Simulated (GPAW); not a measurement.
# Cutoff, mesh and smearing for a 3-layer slab of K(111), part 2 of 3

Wanted: a convergence study on the slab a 3-layer slab of K(111).

GPAW 26.7.0; GPAW, PAW setups; slab in vacuum.

So far, upper work function (eV): step 2 (relaxation) 2.18; step 3 (the slab's potential) 2.18.

## 6. Cutoff 700: ecut = 700

The cutoff limits how sharply the smooth valence waves can vary, which tells mostly near the atoms.

File run.py:

```python
import json
import numpy as np
from ase import Atoms
from gpaw import GPAW, PW

slab = Atoms(
    ['K', 'K', 'K'],
    positions=[
        [3.69817, 2.13514, 8.00000],
        [7.39634, 4.27028, 9.51124],
        [0.00000, -0.00000, 10.20090]],
    cell=[[7.39634, 0.0, 0.0], [3.69817, 6.40542, 0.0], [0.0, 0.0, 19.01954]],
    pbc=[True, True, False])

slab.calc = GPAW(mode=PW(700), xc='PBE', kpts={'size': (5, 5, 1), 'gamma': True},
                 occupations={'name': 'fermi-dirac', 'width': 0.1}, nbands='140%',
                 convergence={'density': 1e-05}, maxiter=200,
                 poissonsolver={'dipolelayer': 'xy'},
                 symmetry={'tolerance': 1e-3}, txt='slab.txt')
result = {}
energy = slab.get_potential_energy()
fermi = slab.calc.get_fermi_level()
v = slab.calc.get_electrostatic_potential().mean((0, 1)) - fermi
n = slab.calc.get_pseudo_density().mean((0, 1))
L = slab.cell[2, 2]
z = np.arange(len(v)) * L / len(v)
low, high = slab.positions[:, 2].min(), slab.positions[:, 2].max()
below, above = np.interp([low - 5.8, high + 5.8], z, v)
slopes = [np.interp(x, z, np.gradient(v, z)) for x in (low - 5.8, high + 5.8)]
eps = np.array([[slab.calc.get_eigenvalues(k, s) for k in range(len(slab.calc.get_ibz_k_points()))]
                for s in range(slab.calc.get_number_of_spins())]) - fermi
top, bottom = eps[eps < 0].max(), eps[eps > 0].min()
dipole = slab.get_dipole_moment()[2]
print(f'energy {energy:.4f} eV, Fermi level {fermi:.4f} eV, dipole {dipole:.5f} e A')
print(f'potential 5.8 A off the faces, from the Fermi level: lower {below:.4f} eV, upper {above:.4f} eV')
print(f'slope of the potential there: lower {slopes[0]:.5f}, upper {slopes[1]:.5f} eV/A')
print(f'nearest levels on the mesh: {top:.4f} and {bottom:.4f} eV')
print('magnetic moment', round(slab.get_magnetic_moment(), 3))
result.update(energy=energy, fermi=fermi, dipole=dipole, below=below, above=above, slopes=slopes, edges=[top, bottom],
              z=z.tolist(), v=v.tolist(), n=n.tolist(), positions=slab.positions.tolist(),
              forces=slab.get_forces(apply_constraint=False).tolist(), moments=slab.get_magnetic_moments().tolist())
json.dump(result, open('result.json', 'w'))
```

The run is started by

```console
$ OMP_NUM_THREADS=1 OPENBLAS_NUM_THREADS=1 python run.py
```

The log of the run:

```text
energy -2.9193 eV, Fermi level -1.2880 eV, dipole -0.02085 e A
potential 5.8 A off the faces, from the Fermi level: lower 2.0963 eV, upper 2.1759 eV
slope of the potential there: lower -0.00058, upper 0.00075 eV/A
nearest levels on the mesh: -0.1752 and 0.1196 eV
magnetic moment 0.0
```

Run time: 49 s. Hardware: 1 thread of Intel Xeon 6975P-C (Granite Rapids), shared host; peak memory 0.66 GiB.

This step gave:

| Item | Value |
| --- | --- |
| dipole along the normal | -0.02085 e·Å |
| levels nearest the Fermi level on the mesh | -0.1752, 0.1196 eV from the Fermi level |
| upper work function | 2.176 eV |
| lower work function | 2.096 eV |

Electrostatic potential energy of an electron (without an applied field's), less the Fermi level, planar mean against z:

```
z (Å)  electrostatic potential energy of an electron (without an applied field's), less the Fermi level, planar mean (eV)
  0.0                                                                                                                2.14
  0.5                                                                                                                2.10
  1.0                                                                                                                2.10
  1.5                                                                                                                2.10
  2.0                                                                                                                2.10
  2.5                                                                                                                2.10
  3.0                                                                                                                2.10
  3.5                                                                                                                2.09
  4.0                                                                                                                2.09
  4.5                                                                                                                2.08
  5.0                                                                                                                2.06
  5.5                                                                                                                2.02
  6.0                                                                                                                1.93
  6.5                                                                                                                1.74
  7.0                                                                                                                1.31
  7.5                                                                                                             -0.0930
  8.0                                                                                                               -2.23
  8.5                                                                                                              -0.840
  9.0                                                                                                               -1.11
  9.5                                                                                                               -3.49
 10.0                                                                                                               -3.66
 10.5                                                                                                               -1.78
 11.0                                                                                                               0.661
 11.5                                                                                                                1.51
 12.0                                                                                                                1.86
 12.5                                                                                                                2.03
 13.0                                                                                                                2.11
 13.5                                                                                                                2.15
 14.0                                                                                                                2.16
 14.5                                                                                                                2.17
 15.0                                                                                                                2.17
 15.5                                                                                                                2.18
 16.0                                                                                                                2.18
 16.5                                                                                                                2.18
 17.0                                                                                                                2.18
 17.5                                                                                                                2.18
 18.0                                                                                                                2.18
 18.5                                                                                                                2.18
```

The pseudo valence density, planar mean by z:

```
z (Å)  pseudo valence density, planar mean (e/Å³)
  3.0                                      2.0e-5
  3.5                                      4.6e-5
  4.0                                      1.0e-4
  4.5                                      2.2e-4
  5.0                                      4.8e-4
  5.5                                     0.00101
  6.0                                     0.00208
  6.5                                     0.00476
  7.0                                      0.0184
  7.5                                      0.0857
  8.0                                       0.170
  8.5                                       0.103
  9.0                                       0.108
  9.5                                       0.217
 10.0                                       0.231
 10.5                                       0.144
 11.0                                      0.0398
 11.5                                     0.00934
 12.0                                     0.00387
 12.5                                     0.00191
 13.0                                      9.2e-4
 13.5                                      4.3e-4
 14.0                                      2.0e-4
 14.5                                      8.7e-5
 15.0                                      3.8e-5
 15.5                                      1.7e-5
```

Force by atom:

```
atom  x (eV/Å)  y (eV/Å)  z (eV/Å)    size
  K1    0.0000    0.0000    0.0567  0.0567
  K2    0.0000    0.0000   -0.0219  0.0219
  K3    0.0000    0.0000   -0.0348  0.0348
```

The upper face's work function is 2.176 eV, against 2.177 eV in the first plane-wave PBE run at this geometry.

## 7. K mesh 2×2

The mesh in the plane samples the bands: a metal's Fermi level needs it dense, and band edges must lie on it.

Edit run.py of step 6 so:

```diff
@@ -14,3 +14,3 @@
 
-slab.calc = GPAW(mode=PW(700), xc='PBE', kpts={'size': (5, 5, 1), 'gamma': True},
+slab.calc = GPAW(mode=PW(400), xc='PBE', kpts={'size': (2, 2, 1), 'gamma': True},
                  occupations={'name': 'fermi-dirac', 'width': 0.1}, nbands='140%',
```

The log of the run:

```text
energy -2.7880 eV, Fermi level -1.6614 eV, dipole -0.02358 e A
potential 5.8 A off the faces, from the Fermi level: lower 2.4406 eV, upper 2.5304 eV
slope of the potential there: lower -0.00036, upper 0.00051 eV/A
nearest levels on the mesh: -0.1428 and 0.5281 eV
magnetic moment 0.0
```

Run time: 12 s. Hardware: 1 thread; peak memory 0.31 GiB.

The run finished with changed settings (kpts = [2, 2]); it serves as a test.

The two runs compared:

```
                     quantity   this run  sound run  difference
dipole along the normal (e·Å)  -0.023579  -0.020878    -0.00270
     upper work function (eV)     2.5304     2.1773       0.353
     lower work function (eV)     2.4406     2.0978       0.343
```

The two runs differ clearly in the lower work function: 2.44 eV against 2.10 eV.

## 8. K mesh 3×3

The mesh in the plane samples the bands: a metal's Fermi level needs it dense, and band edges must lie on it.

Edit run.py of step 7 so:

```diff
@@ -14,3 +14,3 @@
 
-slab.calc = GPAW(mode=PW(400), xc='PBE', kpts={'size': (2, 2, 1), 'gamma': True},
+slab.calc = GPAW(mode=PW(400), xc='PBE', kpts={'size': (3, 3, 1), 'gamma': True},
                  occupations={'name': 'fermi-dirac', 'width': 0.1}, nbands='140%',
```

The log of the run:

```text
energy -2.6775 eV, Fermi level -1.3276 eV, dipole -0.02168 e A
potential 5.8 A off the faces, from the Fermi level: lower 2.1291 eV, upper 2.2117 eV
slope of the potential there: lower -0.00054, upper 0.00070 eV/A
nearest levels on the mesh: -0.2063 and 0.1678 eV
magnetic moment 0.0
```

Elapsed: 15 s, on 1 thread; peak memory 0.32 GiB.

The run finished with changed settings (kpts = [3, 3]); it serves as a test.

The two runs compared:

```
                     quantity   this run  sound run  difference
dipole along the normal (e·Å)  -0.021681  -0.020878     -8.0e-4
     upper work function (eV)     2.2117     2.1773      0.0344
     lower work function (eV)     2.1291     2.0978      0.0313
```

The two runs differ clearly in the upper work function: 2.21 eV against 2.18 eV.

## 9. K mesh 8×8: kpts = [8, 8]

The mesh in the plane samples the bands: a metal's Fermi level needs it dense, and band edges must lie on it.

Edit run.py of step 8 so:

```diff
@@ -14,3 +14,3 @@
 
-slab.calc = GPAW(mode=PW(400), xc='PBE', kpts={'size': (3, 3, 1), 'gamma': True},
+slab.calc = GPAW(mode=PW(400), xc='PBE', kpts={'size': (8, 8, 1), 'gamma': True},
                  occupations={'name': 'fermi-dirac', 'width': 0.1}, nbands='140%',
```

The log of the run:

```text
energy -2.7504 eV, Fermi level -1.2926 eV, dipole -0.02097 e A
potential 5.8 A off the faces, from the Fermi level: lower 2.1006 eV, upper 2.1805 eV
slope of the potential there: lower -0.00059, upper 0.00075 eV/A
nearest levels on the mesh: -0.0599 and 0.0551 eV
magnetic moment 0.0
```

It took 36 s on 1 thread; peak memory 0.38 GiB.

Numbers from this step:

| Property | Result |
| --- | --- |
| dipole along the normal | -0.02097 e·Å |
| levels nearest the Fermi level on the mesh | -0.05987, 0.05510 eV from the Fermi level |
| upper work function | 2.181 eV |
| lower work function | 2.101 eV |

The upper face's work function is 2.181 eV, against 2.177 eV in the first plane-wave PBE run at this geometry.

## 10. Scheme Marzari-Vanderbilt, smearing 0.2

Smearing changes the occupations near the Fermi level, and with them the level itself. Smearing helps the SCF of a metal converge, but it blurs occupations at band edges near the Fermi level.

Edit run.py of step 9 so:

```diff
@@ -14,4 +14,4 @@
 
-slab.calc = GPAW(mode=PW(400), xc='PBE', kpts={'size': (8, 8, 1), 'gamma': True},
-                 occupations={'name': 'fermi-dirac', 'width': 0.1}, nbands='140%',
+slab.calc = GPAW(mode=PW(400), xc='PBE', kpts={'size': (5, 5, 1), 'gamma': True},
+                 occupations={'name': 'marzari-vanderbilt', 'width': 0.2}, nbands='140%',
                  convergence={'density': 1e-05}, maxiter=200,
```

The log of the run:

```text
energy -2.7778 eV, Fermi level -1.2455 eV, dipole -0.02209 e A
potential 5.8 A off the faces, from the Fermi level: lower 2.0352 eV, upper 2.1193 eV
slope of the potential there: lower -0.00044, upper 0.00059 eV/A
nearest levels on the mesh: -0.1828 and 0.1016 eV
magnetic moment 0.0
```

Wall time 21 s (1 thread); peak memory 0.34 GiB.

Numbers from this step:

| Quantity | Value |
| --- | --- |
| dipole along the normal | -0.02209 e·Å |
| levels nearest the Fermi level on the mesh | -0.1828, 0.1016 eV from the Fermi level |
| upper work function | 2.119 eV |
| lower work function | 2.035 eV |

Electrostatic potential energy of an electron (without an applied field's), less the Fermi level, planar mean against z:

```
z (Å)  electrostatic potential energy of an electron (without an applied field's), less the Fermi level, planar mean (eV)
  0.0                                                                                                                2.08
  0.5                                                                                                                2.04
  1.0                                                                                                                2.04
  1.5                                                                                                                2.04
  2.0                                                                                                                2.04
  2.5                                                                                                                2.03
  3.0                                                                                                                2.03
  3.5                                                                                                                2.03
  4.0                                                                                                                2.03
  4.5                                                                                                                2.02
  5.0                                                                                                                2.01
  5.5                                                                                                                1.97
  6.0                                                                                                                1.88
  6.5                                                                                                                1.70
  7.0                                                                                                                1.28
  7.5                                                                                                              -0.103
  8.0                                                                                                               -2.21
  8.5                                                                                                              -0.844
  9.0                                                                                                               -1.10
  9.5                                                                                                               -3.48
 10.0                                                                                                               -3.66
 10.5                                                                                                               -1.78
 11.0                                                                                                               0.645
 11.5                                                                                                                1.48
 12.0                                                                                                                1.82
 12.5                                                                                                                1.98
 13.0                                                                                                                2.06
 13.5                                                                                                                2.09
 14.0                                                                                                                2.11
 14.5                                                                                                                2.12
 15.0                                                                                                                2.12
 15.5                                                                                                                2.12
 16.0                                                                                                                2.12
 16.5                                                                                                                2.12
 17.0                                                                                                                2.12
 17.5                                                                                                                2.12
 18.0                                                                                                                2.12
 18.5                                                                                                                2.12
```

The upper face's work function is 2.119 eV, against 2.177 eV in the first plane-wave PBE run at this geometry.

## 11. Cost and result by level

Times are for 1 thread of Intel Xeon 6975P-C (Granite Rapids), shared host. Results by setting:

```
no.                                      run  upper work function (eV)  lower work function (eV)  time  memory (GiB)
  1                                       pw                     2.177                     2.098  21 s          0.34
  2                               cutoff 700                     2.176                     2.096  49 s          0.66
  3                               k mesh 8×8                     2.181                     2.101  36 s          0.38
  4  scheme Marzari-Vanderbilt, smearing 0.2                     2.119                     2.035  21 s          0.34
```

(Part 2 of 3 ends here.)

[Logs are printed without paths, hosts, clocks, repeated set-up lines and the standing remarks that a program may print on its own settings, such as how far it seeks lower states.]

[Hosts, paths, dates, database ids (printed as entryN), source tags and the programs' standing remarks are cut or masked in the printed files.]
